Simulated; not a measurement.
Entries from a set of simulations; values are calculated unless marked as measured.

```json
{"subject": "Ba(110) slab, 5 layers: relaxing the cell for a phonon run", "lattice_ang": [[2.3015, 3.4259, 0.0], [-2.3015, 3.4259, 0.0], [0.0, 0.0, 52.1974]], "atoms": [["Ba", 0.0, 1.0, 0.1312], ["Ba", 0.5, 0.5, 0.1954], ["Ba", 0.0, 1.0, 0.2605], ["Ba", 0.5, 0.5, 0.3257], ["Ba", 1.0, 1.0, 0.3899]], "method": "DFT LDA, scalar-relativistic, plane waves, PAW", "program": "unnamed code", "settings_of_one_run": "cutoff 420 eV, 8×8×1 k-mesh, Methfessel-Paxton occupations, smearing width 0.15 eV", "cost": "3 runs, 96 s in all on 8 threads of Arm Neoverse V2, shared host (the runs of this entry)", "notes": "Values taken over the cell’s volume include its vacuum. The program’s warnings: xc potential rough in thin density. Spin-orbit coupling is left out, which can matter for the heavy elements here. The starting cell was built on a prototype and not taken from a measurement.", "results": {"space_group_after_relaxation_within_0p01_a": "Cmmm", "lattice_constant_a": "4.127 Å", "lattice_constant_b": "4.127 Å", "area_per_atom": "3.15 Å²"}}
```

[Logs are printed without paths, hosts, clocks, repeated set-up lines and the standing remarks that a program may print on its own settings, such as how far it seeks lower states.]

[Hosts, paths, dates, database ids (printed as entryN), source tags and the programs' standing remarks are cut or masked in the printed files.]
